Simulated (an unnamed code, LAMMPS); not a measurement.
# A ladder of settings on Zn2+ BF4- in dimethoxyethane and tetrahydrofuran at 360 K (85 atoms), part 4 of 4

Aim: see how far forces, energy, pressure and gap of Zn2+ BF4- in dimethoxyethane and tetrahydrofuran at 360 K (85 atoms) move when the settings change, and what each change costs. A setting counts as converged where the r.m.s. difference of forces stays under 1 % of the r.m.s. force.

unnamed code; Kohn-Sham DFT, PBE+D3(BJ), PAW (set soft_2), plane waves.

The cell: 20 C, 8 O, 46 H, 2 B, 8 F and 1 Zn. The network of contacts between molecules at the start is that of the classical potential that made the cell. The density was typed from a rule of thumb and may lie off the real one at this temperature. Only the Γ point is sampled, in a cell whose shortest periodic width is 10 Å.

So far. Step 8 (A changed input): The fault in the input: a radius in the wrong unit (support_functions.accuracy = "low" and support_functions.radius = "4 eV"). The fix is to give the radius as a length. Step 9 (Other settings): The program set the tetrahedra aside and kept another filling, so they aren't tested. Forces differ from the reference by 0.01 meV/Å r.m.s., 9.0e-4 % of their size. It took 34 s and 18 cycles; the reference's time can't be set against it, since the two runs asked for unlike analyses.

### Step 11. What the reference run shows (continued)

ELF in the bc plane at fractional x = 0.164, with atoms of C and H and O and F and Zn within 0.2 Å of it. It is the smooth field of the valence electrons, not physical close to the nuclei.

Ten even steps from '_' (0.01 × 1e-1) to '@' (9.96 × 1e-1), each cell a mean:
```
++==******##++..__::**%%**::--@@@@@@@@++____..++##%%%%
==++##++--**++..__..::==--....##@@@@**..______..==**##
**==++**##%%++====::....______..--::__________..==##%%
%%++::::==++--++**==::::::..____________________==%%%%
**--__..--++++##**--::++##==________..::::..____::++##
::..__..==**##%%++....++##==______..::======..____..::
______..--==****--____..::__________::--==--..________
________........____________________..::----::....____
________________..::::..____________::======++####**::
..____________::++**##++::________..--++::::%%@@@@@@##
..__________::++##%%%%##--________::**##++==%%@@@@@@**
____________--**%%%%##**::________--%%@@%%++**@@%%**..
::..________..--**####==::::--::__..##@@%%--::--::____
%%##::__________..::--::==******--__::++++..______--##
@@%%::______..::--==--::**######**..____..______::##@@
%%**..______==########--==######**::____________::**%%
**--....____==%%**++##--..==****==::__________..--**##
##--::==--__::########==__..::::..____________::**%%@@
**::--**==....::++****::____________________..--##@@@@
--..--==::..__........________________________::++####
____......________..____________________________..::::
________..________....::..____::====--..______________
..____......____....==**==..::##@@@@%%==______--++**==
==..--**##++::....::##%%##::--@@@@@@@@**____..##@@@@%%
```
Columns run along b (9.7 Å), rows up along c (9.7 Å). Atoms in or near the plane, at fractional coordinates: C at (0.77, 0.59), H at (0.88, 0.56), O at (0.15, 0.94), H at (0.61, 0.99), F at (0.33, 0.29), Zn at (0.24, 0.11).

Mean Löwdin charges: B +0.89, C -0.16, F -0.39, H +0.19, O -0.38, Zn +1.58 e (they miss 1.2 % of the electrons, so they add up to more than the cell's charge).

### Step 12. Distances and neighbours

Bonds and neighbours are counted at the geometry of the runs.

Density 1.19 g/cm³, 10.75 Å³ an atom.

Pair distribution functions g(r), in bins of 0.2 Å:

```tsv
r (Å)	total	H-H	H-C	H-F	H-O	H-B	H-Zn
1.00	2.33	0.00	9.15	0.00	0.00	0.00	0.00
1.20	1.58	0.00	6.20	0.00	0.00	0.00	0.00
1.40	1.43	0.00	0.00	0.00	0.00	0.00	0.00
1.60	0.28	0.37	0.00	0.00	0.00	0.00	0.00
1.80	1.05	3.06	0.00	0.00	0.28	0.00	0.00
2.00	1.00	0.26	0.84	0.00	6.48	0.00	0.00
2.20	1.31	0.81	2.30	0.00	2.14	0.00	0.00
2.40	0.98	1.38	0.34	0.68	0.49	0.00	0.00
2.60	0.79	1.13	0.71	1.00	0.56	0.00	0.00
2.80	0.78	0.70	0.80	1.36	1.02	0.00	0.00
3.00	0.75	0.88	0.66	0.78	0.99	1.36	1.73
3.20	0.89	0.97	1.12	0.77	0.95	0.00	0.81
3.40	0.87	0.86	0.82	1.02	1.05	1.36	2.75
3.60	0.89	0.90	0.82	0.52	0.30	1.55	4.76
3.80	1.01	1.07	0.89	1.16	0.54	1.64	2.22
4.00	1.07	1.10	1.24	0.80	0.79	1.45	0.00
4.20	1.03	1.07	0.94	1.27	1.01	1.79	0.45
4.40	0.99	0.78	0.98	1.38	1.33	1.02	0.00
4.60	0.93	0.99	0.78	1.30	0.88	1.11	0.36
4.80	1.03	0.97	1.02	1.38	0.87	1.55	0.35
```

Bonds by pair of elements; cutoffs follow the first minimum of g(r), held within bounds set by covalent radii, and pairs that aren't listed don't count as bonded:

```tsv
pair A-B	cutoff (Å)	bonds	mean length (Å)	spread (Å)	shortest (Å)	B about A	A about B
H-C	1.34	46	1.09	0.034	1.01	1	2.3
C-C	1.85	9	1.50	0.021	1.47	0.9	0.9
C-O	1.73	16	1.44	0.033	1.36	0.8	2
F-B	1.72	8	1.40	0.036	1.35	1	4
F-Zn	2.38	2	1.92	0.046	1.88	0.25	2
O-Zn	2.2	4	1.90	0.128	1.80	0.5	4
```

How many atoms have how many bonded neighbours:

```tsv
element	mean	1	2	3	4	6
B	4	0	0	0	2	0
C	4	0	0	0	20	0
F	1.25	6	2	0	0	0
H	1	46	0	0	0	0
O	2.5	0	4	4	0	0
Zn	6	0	0	0	0	1
```

Bond angles, per cent of each kind in bins of 5°:

```tsv
angle (°)	H-C-O	C-C-H	H-C-H	F-B-F	C-C-O
90–95	0.0	0.0	0.0	8.3	0.0
95–100	2.6	0.0	0.0	8.3	0.0
100–105	18.4	16.7	12.5	25.0	10.0
105–110	26.3	25.0	46.9	16.7	70.0
110–115	42.1	38.9	34.4	8.3	20.0
115–120	10.5	13.9	6.2	16.7	0.0
120–125	0.0	5.6	0.0	8.3	0.0
125–130	0.0	0.0	0.0	8.3	0.0
```

Bond angles (no mean is given where the spread exceeds 20°):

```tsv
angle	count	mean (°)	spread (°)
H-C-O	38	109	4.9
C-C-H	36	111	5.3
H-C-H	32	109	3.7
F-B-F	12	109	9.9
C-C-O	10	108	3.6
```

Bond length by coordination (bonds to H left out):

```tsv
element	coordination	atoms	mean bond length (Å)
F	1	6	1.38
F	2	2	1.68
O	2	4	1.43
O	3	4	1.60
```

Rings of the network by King's shortest-path rule, up to 12 atoms, one path for each pair of neighbours; H, halogens, alkali and alkaline-earth atoms are left out, and the last column divides by all other atoms, bonded or not:

```tsv
ring size (atoms)	rings	per network atom
5	4	0.129
```

By these cutoffs all B atoms have 4, all C atoms have 4, 75 % of F atoms have 1 and all H atoms have 1 bonded neighbour. The H-C-O angle averages 109° with a spread of 5°. All rings counted have 5 atoms.

The surroundings of O5, which bears the longest force, nearest first, numbered as they follow in the input and with coordinates relative to it.

```tsv
atom	x	y	z	distance (Å)	bonds	Löwdin charge (e)	Fx	Fy	Fz (eV/Å)
O5	0.00	0.00	0.00	0.00	3	-0.40	-5.11	0.99	-0.18
C6	-0.75	0.83	-0.85	1.41	4	-0.24	1.44	1.23	-1.32
C4	-0.87	-0.27	1.13	1.45	4	-0.08	2.92	0.31	2.04
Zn85	1.67	-0.65	0.13	1.80	6	1.58	2.88	1.44	0.30
H15	-0.22	0.89	-1.79	2.01	1	0.20	0.00	-0.18	-0.57
H16	-0.72	1.83	-0.47	2.03	1	0.20	-0.07	1.00	0.50
H13	-0.55	0.41	1.91	2.03	1	0.21	-0.42	0.82	0.11
H12	-1.88	-0.17	0.87	2.08	1	0.22	-1.55	0.01	-0.38
H14	-1.79	0.58	-0.99	2.12	1	0.21	-0.70	-0.83	-0.05
C3	-0.49	-1.63	1.63	2.36	4	-0.08	-1.03	-0.37	-1.42
O2	0.80	-1.98	1.08	2.39	3	-0.40	-2.15	-2.98	3.28
```

The column of bonds counts only the pairs H-C within 1.34 Å, C-C within 1.85 Å, C-O within 1.73 Å, F-B within 1.72 Å, F-Zn within 2.38 Å, O-Zn within 2.20 Å; other neighbours, such as metal atoms beside each other in a compound, aren't counted, and periodic images can show an atom twice.

### Step 13. Outcome

- free energy per atom: -239.9177 eV/atom
- pressure: 4.672 GPa
- r.m.s. force component: 1.151 eV/Å
- gap (highest filled to lowest empty level): 4.249 eV
- wall time of the 6 DFT runs: 1.8 min

Tightening the reference moves its forces by 9.0e-4 % with the preset high at the same cutoff, within the tolerance. No finished run tests a higher cutoff or a denser k-mesh on its own, so convergence there is open. Among the changes of functional, dispersion, potentials or spin set against this reference that can be judged, functional LDA (no dispersion) moves the forces most, by 278 meV/Å r.m.s. (24 %). Left aside here: magnetization.spin_polarized = true, scf.mixing.algorithm = "anderson", scf.mixing.beta = 0.3, scf.occupations.method = "tetrahedron" and starting moments = "other" (0.01 meV/Å).

The highest filled and lowest empty levels differ by 4.25 eV (at Γ alone); a semilocal functional tends to put such gaps too low. In a disordered cell it changes from sample to sample and from frame to frame. Counting bonds as in the table, all B atoms have 4, all C atoms have 4, 75 % of F atoms have 1 and all H atoms have 1 bonded neighbour.

**Limits.** The force components of 1.2 eV/Å r.m.s. come partly from thermal motion and partly from the difference between the classical potential and DFT, above all in bond lengths inside molecules. The pressure of 4.7 GPa is that of one thermal frame, in which the classical model's bond lengths enter as well as the volume, without the kinetic term and with the strain of bonds inside molecules.

Measured cost of this study's runs, whether or not they are used above (ZnB2H46C20O8F8, 85 atoms), on shared hosts:

| program | run | level | k-mesh | cutoff | hardware | runs | wall time |
| --- | --- | --- | --- | --- | --- | --- | --- |
| unnamed code | SCF and DOS | PBE+D3(BJ) | 1×1×1 | 420 eV | 4 threads of Arm Neoverse V2 | 2 | 8.1 to 8.9 s each |
| unnamed code | SCF and DOS | BLYP+D3(BJ) | 1×1×1 | 420 eV | 4 threads of Arm Neoverse V2 | 1 | 7.8 s |
| unnamed code | SCF and DOS | PBE+D3(BJ) | 1×1×1 | 1320 eV | 4 threads of Arm Neoverse V2 | 1 | 45 s |
| unnamed code | SCF and DOS | LDA | 1×1×1 | 420 eV | 4 threads of Arm Neoverse V2 | 1 | 6.9 s |
| unnamed code | SCF and DOS | PBE+D3(BJ), spin-polarised | 1×1×1 | 420 eV | 4 threads of Arm Neoverse V2 | 1 | 34 s |

[Logs are printed without paths, hosts, clocks, repeated set-up lines and the standing remarks that a program may print on its own settings, such as how far it seeks lower states.]

[Hosts, paths, dates, database ids (printed as entryN), source tags and the programs' standing remarks are cut or masked in the printed files.]
